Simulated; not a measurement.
# Calculated records

```xyz
3
Lattice="3.372 0.000 0.000 -1.686 2.920 0.000 0.000 0.000 4.343" Properties=species:S:1:pos:R:3 pbc="T T T" subject="A hypothetical structure for BeS2" method="DFT, PBE, plane-wave PAW, files of the set soft_1, scalar-relativistic, no spin, cell and ions relaxed at zero pressure; PAW set soft_1 (and 1 further level or step)" program="unnamed code" settings_of_one_run="cutoff 420 eV, 9×9×6 k-mesh, Fermi-Dirac occupations, smearing width 0.05 eV, PAW set soft 1" cost="2 runs, 5.2 s in all on 4 threads of Arm Neoverse V2, shared host (the runs of this entry)" notes="Bands cross the Fermi level, so it is a metal or semimetal at this level." space_group_relaxed="P-3m1" conventional_cell="a = 3.372, b = 3.372, c = 4.343 Å; α = 90.0°, β = 90.0°, γ = 120.0°" volume_per_atom="14.25 Å³ (guess 18.09)"
S     1.686    0.973    3.199
S     0.000    1.947    1.144
Be    0.000    0.000    0.000
```

[Logs are printed without paths, hosts, clocks, repeated set-up lines and the standing remarks that a program may print on its own settings, such as how far it seeks lower states.]

[Hosts, paths, dates, database ids (printed as entryN), source tags and the programs' standing remarks are cut or masked in the printed files.]
